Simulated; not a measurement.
# 1T-SbSI monolayer in a perpendicular field

Aim: how the 1T-SbSI monolayer screens a field along its normal, and what the field does to its bands. A positive field points along +c.

Method: plane-wave DFT, PBE-D3(BJ), built-in PAW (set soft_1); PAW set soft_1.

Report form: the programs' logs are mostly left out.

## 1. The starting structure

The cell holds 3 atoms: 1 I, 1 Sb and 1 S. Its edges and angles: a = 4.137 Å, b = 4.137 Å, c = 36.772 Å, α = 90.0°, β = 90.0°, γ = 120.0°. Vacuum lies along c.

## 2. Relaxation

The starting cell is a guess, so the in-plane lattice and the atoms are relaxed first, with the slab cut off from its images along the normal.

Input file input.yaml:

```yaml
crystal:
  lattice:
    - [4.137, 0.0, 0.0]
    - [-2.0685, 3.5827470955, 0.0]
    - [0.0, 0.0, 36.7719264483]
  atoms:
    - { symbol: I, position: [0.6666666667, 0.3333333333, 0.4609494698] }
    - { symbol: Sb, position: [0.0, 0.0, 0.5097938754] }
    - { symbol: S, position: [0.3333333333, 0.6666666667, 0.5390505302] }
  periodic: [true, true, false]
kpoints:
  mp_grid: { grid: [12, 12, 1] }
hamiltonian:
  xc: pbe
  dispersion: d3bj
  pseudopotentials: { kind: paw, paw: { folder: soft_1 } }
scf:
  occupations: { method: fermi_dirac, width: 0.05 }
  convergence: { dr2_threshold: 1.0e-09 }
relax:
  f_tol: 0.004
  max_steps: 90
  cell: {}
output:
  write_potential: true
  write_density: true
  volumetric_format: npy
```

Launch:

```console
dft run input.yaml --threads 2 --pin off --max-ram 3072MiB --backend cpu --events-out ev --progress --plain --runs-dir out
```

Elapsed: 1.7 min, on 2 threads of Arm Neoverse V1, shared host; peak memory 0.73 GiB; 3.3 min of CPU time.

Step by step:

| step | energy less that of the first step (eV) | largest force component (eV/Å) | volume (Å³) |
| --- | --- | --- | --- |
| 1 | 0.0000 | 1.8188 | 545.03 |
| 2 | -0.3293 | 0.5067 | 547.29 |
| 3 | -0.3888 | 0.2060 | 531.45 |
| 4 | -0.3985 | 0.0799 | 522.79 |
| 5 | -0.4008 | 0.0447 | 518.10 |
| 6 | -0.4011 | 0.0069 | 515.92 |
| 7 | -0.4011 | 0.0003 | 515.94 |
| 8* | -0.4007 | 0.0005 | 515.94 |

Relaxation steps marked * repeat the geometry before them on a plane-wave basis chosen anew for their cell, so energy and pressure can jump there.

The run keeps the 6 symmetry operations that it works with, so distortions that break them were not tested.

| cell as run | before | after | change |
| --- | --- | --- | --- |
| a (Å) | 4.137 | 4.025 | -2.7 % |
| b (Å) | 4.137 | 4.025 | -2.7 % |

The atoms that moved most (Å, along periodic axes as changes of fractional coordinates times the final cell, across vacuum about the mean position):

| atom | dx | dy | dz | length |
| --- | --- | --- | --- | --- |
| I1 | 0.000 | 0.000 | -0.320 | 0.320 |
| S3 | 0.000 | 0.000 | 0.288 | 0.288 |
| Sb2 | 0.000 | 0.000 | 0.032 | 0.032 |

Final coordinates:

```xyz
3
Lattice="4.0251 0.0000 0.0000 -2.0125 3.4858 0.0000 0.0000 0.0000 36.7719" Properties=species:S:1:pos:R:3
I     2.0125    1.1619   16.6303
Sb    0.0000    0.0000   18.7778
S     0.0000    2.3239   20.1099
```

The lattice constant a goes from 4.137 to 4.025 Å.

## 3. Single point, field 0

A sawtooth potential applies the field, turning back in the middle of the vacuum. With the dipole correction the typed value is the field outside the slab. The induced dipole is small, so the SCF threshold is tight.

The cell differs from the one that the last finished run ended in (c 36.772 → 21.480 Å).

Input file input.yaml:

```yaml
crystal:
  lattice:
    - [4.0250851569, 0.0, 0.0]
    - [-2.0125425784, 3.4858259982, 0.0]
    - [0.0, 0.0, 21.4796337789]
  atoms:
    - { symbol: I, position: [0.6666666667, 0.3333333333, 0.4190015571] }
    - { symbol: Sb, position: [0.0, 0.0, 0.5189823485] }
    - { symbol: S, position: [0.3333333333, 0.6666666667, 0.5809984429] }
kpoints:
  mp_grid: { grid: [12, 12, 1] }
  band_path:
    path: [[0, 0, 0], [0.5, 0, 0], [0.33333333, 0.33333333, 0], [0, 0, 0]]
    npoints: 16
hamiltonian:
  xc: pbe
  dispersion: d3bj
  pseudopotentials: { kind: paw, paw: { folder: soft_1 } }
scf:
  occupations: { method: fermi_dirac, width: 0.02585 }
  convergence: { dr2_threshold: 1.0e-10 }
efield:
  axis: 3
  dipole_correction: true
  ramp_position: 0.97
  ramp_width: 0.06
  amplitude: 0
output:
  dos: { projected: true, e_range: [-6, 5] }
  write_potential: true
  write_density: true
  volumetric_format: npy
  elf: true
```

It took 15 s on 2 threads; peak memory 0.54 GiB.

This step gave:

```
gap on the k-mesh                  : 1.645 eV
dipole along the normal            : -0.03280 e·Å
gap along the path                 : 1.598 eV
smallest direct gap along the path : 1.869 eV
step between the vacuum levels     : 0.4231 eV
ionisation energy, upper face      : 6.014 eV
electron affinity, upper face      : 4.416 eV
ionisation energy, lower face      : 5.591 eV
gap, the smaller of path and mesh  : 1.598 eV
```

Running mean over a fixed 2.5 Å (it still follows the layers) of the planar mean; the ramp of the sawtooth is left out. The electron's electrostatic potential energy less the Fermi level by z:

z (Å), electron's electrostatic potential energy less the Fermi level (eV) and a bar from the least value:
```
      3.0       4.78 #############################
      3.5       4.78 #############################
      4.0       4.78 #############################
      4.5       4.78 #############################
      5.0       4.77 #############################
      5.5       4.77 #############################
      6.0       4.73 #############################
      6.5       4.59 ############################
      7.0       3.91 ###########################
      7.5       2.12 ######################
      8.0       0.07 #################
      8.5      -1.81 ############
      9.0      -2.87 #########
      9.5      -4.08 ######
     10.0      -4.88 ####
     10.5      -5.32 ###
     11.0      -5.62 ##
     11.5      -6.31 
     12.0      -5.65 ##
     12.5      -3.36 ########
     13.0      -0.83 ##############
     13.5       1.49 ####################
     14.0       3.52 ##########################
     14.5       4.77 #############################
     15.0       5.11 ##############################
     15.5       5.18 ##############################
     16.0       5.20 ##############################
     16.5       5.20 ##############################
     17.0       5.20 ##############################
     17.5       5.20 ##############################
     18.0       5.20 ##############################
```

The density of states has structure finer than the step of the table below, so its rows give means over 0.25 eV, whole bins alone (the curve runs from -6 to 2.77 eV). Peaks (eV: height): -5.260: 9.09, -2.720: 6.57, -2.530: 8.84, -2.470: 9.85, -0.870: 6.68, 2.380: 7.81, 2.710: 12.6.

The density of states by energy, zero at the Fermi level of the run, which the smearing sets inside the gap; means over each step:

energy (eV), density of states (states/eV a cell) and a bar:
```
    -5.75        0.0 
    -5.50        0.0 
    -5.25        3.5 ##################
    -5.00        1.6 ########
    -4.75        2.4 ############
    -4.50        2.2 ###########
    -4.25        2.0 ##########
    -4.00        2.4 ############
    -3.75        3.9 ####################
    -3.50        2.2 ###########
    -3.25        1.5 ########
    -3.00        1.2 ######
    -2.75        3.6 ###################
    -2.50        5.8 ##############################
    -2.25        2.5 #############
    -2.00        2.6 ##############
    -1.75        2.2 ###########
    -1.50        2.5 #############
    -1.25        2.9 ###############
    -1.00        2.7 ##############
    -0.75        0.5 ###
    -0.50        0.0 
    -0.25        0.0 
     0.00        0.0 
     0.25        0.0 
     0.50        0.0 
     0.75        0.1 
     1.00        1.1 ######
     1.25        2.3 ############
     1.50        2.3 ############
     1.75        2.1 ###########
     2.00        2.5 #############
     2.25        4.1 #####################
     2.50        5.1 ##########################
```

Projected DOS per atom over height of the atomic layer and energy from the Fermi level. Layers: I Sb S from below.

Ten even steps from '_' (0.00 states/eV) to '@' (3.08 states/eV), each cell a mean:
```
..%%==
..##--
__==..
..==..
__::__
______
______
______
______
::..--
==..--
++__..
++__::
@@__**
..__..
::..::
----==
..::::
::--::
..::..
......
______
```
Columns: height of the atomic layer (Å) from 9 to 12.5 (not evenly spaced); rows upwards: energy from the Fermi level (eV) from -5.96 to 2.77.

Electronic bands along the path, in eV, zero at the Fermi level of the run, which the smearing sets inside the gap:

| point | band 16 | band 17 | band 18 | band 19 | band 20 | band 21 | band 22 | band 23 |
| --- | --- | --- | --- | --- | --- | --- | --- | --- |
| Γ | -2.80 | -1.51 | -1.38 | -1.38 | 0.78 | 1.49 | 1.49 | 4.29 |
| halfway | -3.29 | -2.47 | -1.64 | -1.09 | 1.13 | 2.21 | 2.44 | 4.65 |
| M | -3.84 | -2.57 | -1.91 | -1.81 | 1.22 | 2.58 | 2.69 | 4.12 |
| halfway | -3.81 | -2.51 | -2.49 | -1.33 | 1.91 | 2.37 | 2.71 | 4.93 |
| K | -4.39 | -2.55 | -2.53 | -1.28 | 2.33 | 2.42 | 2.85 | 6.28 |
| halfway | -3.03 | -2.62 | -2.03 | -0.88 | 1.51 | 2.13 | 2.43 | 5.01 |
| Γ | -2.80 | -1.51 | -1.38 | -1.38 | 0.78 | 1.49 | 1.49 | 4.29 |

Valence density in the ca plane at fractional y = 0.000, with atoms of Sb within 0.2 Å of it. It is the smooth field of the valence electrons, not physical close to the nuclei.

Values in units of 1e0 e/Å³, 6 rows by 16 columns, each cell a mean:
```
0.0 0.0 0.0 0.0 0.0 0.1 0.7 5.9 0.7 0.0 0.0 0.0 0.0 0.0 0.0 0.0
0.0 0.0 0.0 0.0 0.1 0.2 0.2 0.4 0.2 0.1 0.0 0.0 0.0 0.0 0.0 0.0
0.0 0.0 0.0 0.0 0.2 0.3 0.1 0.1 0.2 0.1 0.0 0.0 0.0 0.0 0.0 0.0
0.0 0.0 0.0 0.0 0.1 0.3 0.1 0.1 0.2 0.1 0.0 0.0 0.0 0.0 0.0 0.0
0.0 0.0 0.0 0.0 0.1 0.1 0.3 1.0 0.3 0.1 0.0 0.0 0.0 0.0 0.0 0.0
0.0 0.0 0.0 0.0 0.0 0.1 0.9 8.7 0.9 0.0 0.0 0.0 0.0 0.0 0.0 0.0
```
Columns run along c (16.0 Å, from fractional 0.18 to 0.92 of the cell), rows up along a (4.0 Å). Atoms in or near the plane, at fractional coordinates: Sb at (0.52, 0.00).

Electrostatic potential energy in the ca plane at fractional y = 0.000, with atoms of Sb within 0.2 Å of it. With pseudopotentials it is smooth inside the atoms' cores, unlike the true potential.

Ten even steps from '0' (-35 eV) to '9' (4 eV), each cell a mean:
```
99999999999999999999986100005899999999999999
99999999999999999999987400037899999999999999
99999999999999999999998754578999999999999999
99999999999999999988889888888999999999999999
99999999999999999887789999988899999999999999
99999999999999999887789999998899999999999999
99999999999999999988889988888899999999999999
99999999999999999998898876788999999999999999
99999999999999999999998521257899999999999999
99999999999999999999987200016899999999999999
99999999999999999999986000004899999999999999
```
Columns run along c (16.0 Å, from fractional 0.10 to 0.84 of the cell; values clipped at the 3rd and 97th percentile), rows up along a (4.0 Å). Atoms in or near the plane, at fractional coordinates: Sb at (0.52, 0.00).

ELF in the ca plane at fractional y = 0.000, with atoms of Sb within 0.2 Å of it. It is the smooth field of the valence electrons, not physical close to the nuclei.

Ten even steps from '0' (0.00) to '9' (0.77), each cell a mean:
```
00000000000000002552013431000000000000000000
00000000000012222454334421000000000000000000
00000000001356654345544443210000000000000000
00000000013689987433345677642000000000000000
00000000125899998521136888863100000000000000
00000000125899999621136899864100000000000000
00000000024799998522235788753100000000000000
00000000012578875344444555421000000000000000
00000000000134433455444432100000000000000000
00000000000000112553124421000000000000000000
00000000000000002541113431000000000000000000
```
Columns run along c (16.0 Å, from fractional 0.18 to 0.92 of the cell), rows up along a (4.0 Å). Atoms in or near the plane, at fractional coordinates: Sb at (0.52, 0.00).

The gap is 1.60 eV, with the valence edge 6.01 eV and the conduction edge 4.42 eV under the upper vacuum level. Spin-orbit coupling, left out in this run, matters for the bands of elements this heavy.

## 4. Atoms held, field 0.1 V/Å

input.yaml, as its differences from that of step 3:

```diff
@@ -24,7 +24,6 @@
   dipole_correction: true
-  ramp_position: 0.97
-  ramp_width: 0.06
-  amplitude: 0
+  ramp_position: 0.9418
+  ramp_width: 0.1006
+  amplitude: 0.1
 output:
-  dos: { projected: true, e_range: [-6, 5] }
   write_potential: true
@@ -32,2 +31 @@
   volumetric_format: npy
-  elf: true
```

Wall time 15 s (2 threads); peak memory 0.5 GiB; 30 s of CPU time.

The dipole is 0.00995 e·Å, 0.0428 e·Å from its value without field, and the gap 1.591 eV.

## 5. Atoms held, field -0.1 V/Å

input.yaml, as its differences from that of step 4:

```diff
@@ -26,3 +26,3 @@
   ramp_width: 0.1006
-  amplitude: 0.1
+  amplitude: -0.1
 output:
```

The job ended after 15 s (2 threads; peak memory 0.49 GiB; 30 s of CPU time).

The dipole is -0.0756 e·Å, -0.0428 e·Å from its value without field, and the gap 1.606 eV.

## 6. Response, atoms held

This step: plane-wave DFT, PBE-D3(BJ), built-in PAW (set soft_1); response to a field along the normal, atoms held; PAW set soft_1.

The dipoles give the slope, and the difference of two potentials shows where the field is screened.

Numbers from this step:

```yaml
equivalent_conductor_thickness_p_eps_0ae: 5.514 Å
distance_between_the_outer_atoms: 3.480 Å
```

The dipole of the cell by applied field:

| applied field (V/Å) | dipole of the cell (e·Å) |
| --- | --- |
| -0.1000 | -0.0756 |
| 0.0000 | -0.0328 |
| 0.1000 | 0.00995 |

Local field over the applied field, running mean. From the potentials at -0.1 and 0.1 V/Å; running mean over 2.5 Å. The local field over applied field by z:

| z (Å) | local field over applied field |
| --- | --- |
| 4.5 | 0.999 |
| 5.0 | 0.995 |
| 5.5 | 0.986 |
| 6.0 | 0.961 |
| 6.5 | 0.898 |
| 7.0 | 0.778 |
| 7.5 | 0.613 |
| 8.0 | 0.432 |
| 8.5 | 0.262 |
| 9.0 | 0.131 |
| 9.5 | 0.0635 |
| 10.0 | 0.0421 |
| 10.5 | 0.0328 |
| 11.0 | 0.0340 |
| 11.5 | 0.0556 |
| 12.0 | 0.104 |
| 12.5 | 0.207 |
| 13.0 | 0.366 |
| 13.5 | 0.546 |
| 14.0 | 0.713 |
| 14.5 | 0.851 |
| 15.0 | 0.937 |
| 15.5 | 0.977 |
| 16.0 | 0.992 |
| 16.5 | 0.997 |
| 17.0 | 0.999 |

Electrons, planar mean, per unit field. Table of induced electron density by z:

| z (Å) | induced electron density (e/Å³ per V/Å) |
| --- | --- |
| 4.5 | 5.5e-6 |
| 5.0 | 1.9e-5 |
| 5.5 | 5.9e-5 |
| 6.0 | 1.8e-4 |
| 6.5 | 5.2e-4 |
| 7.0 | 0.00133 |
| 7.5 | 0.00280 |
| 8.0 | 0.00351 |
| 8.5 | 0.00165 |
| 9.0 | 6.4e-4 |
| 9.5 | 1.5e-4 |
| 10.0 | -3.8e-4 |
| 10.5 | -2.3e-4 |
| 11.0 | 4.2e-4 |
| 11.5 | 4.9e-4 |
| 12.0 | -9.7e-4 |
| 12.5 | -0.00137 |
| 13.0 | -0.00243 |
| 13.5 | -0.00321 |
| 14.0 | -0.00193 |
| 14.5 | -8.2e-4 |
| 15.0 | -3.1e-4 |
| 15.5 | -1.0e-4 |
| 16.0 | -3.4e-5 |
| 16.5 | -1.0e-5 |
| 17.0 | -3.1e-6 |

The smaller of the gaps on the path and on the k-mesh, counted as 0 under 0.03 eV. Gap against applied field:

| applied field (V/Å) | gap (eV) |
| --- | --- |
| -0.1000 | 1.61 |
| 0.0000 | 1.60 |
| 0.1000 | 1.59 |

By hand: between -0.1 and 0.1 V/Å the dipole changes by 0.08551 e·Å, a slope of 0.4276 e·Å²/V. A perfect conductor of thickness t has p = ε₀AEt, so t = 180.95 × 0.4276 / 14.031 = 5.51 Å (e/ε₀ = 180.95 V·Å, A in Å²).

The induced dipole is that of a conductor 5.51 Å thick.

## 7. Summary of results

```json
{
 "gap without field": "1.60 eV",
 "ionisation energy, upper face": "6.01 eV",
 "electron affinity, upper face": "4.42 eV",
 "step between the vacuum levels": "0.423 eV",
 "equivalent conductor thickness, atoms held": "5.51 Å"
}
```

What this shows: The induced dipole equals that of a perfect conductor 5.51 Å thick, while the outer atoms lie 3.48 Å apart; an out-of-plane ε follows only once a thickness t is chosen, by 1 − 1/ε = 5.51 Å / t. The two faces differ: the vacuum level above lies 0.42 eV higher than the one below. The gap stays within 0.01 eV of 1.60 eV over the fields run, up to 0.1 V/Å in size. Semilocal functionals give gaps that are too small, and excitons are not included. Spin-orbit coupling is left out, which matters for the bands of elements this heavy.

[Logs are printed without paths, hosts, clocks, repeated set-up lines and the standing remarks that a program may print on its own settings, such as how far it seeks lower states.]

[Hosts, paths, dates, database ids (printed as entryN), source tags and the programs' standing remarks are cut or masked in the printed files.]

[Maps of the electrostatic potential energy from the program leave out the sawtooth potential of an applied field or a dipole correction, so their vacuum need not be flat; planar profiles and work functions include it.]

[The density of states shown here was stored with 400 of the rows of the run's finer table, so its peaks can read low, often by over a quarter, or be missed, and its means over a window can be off by a tenth or more.]
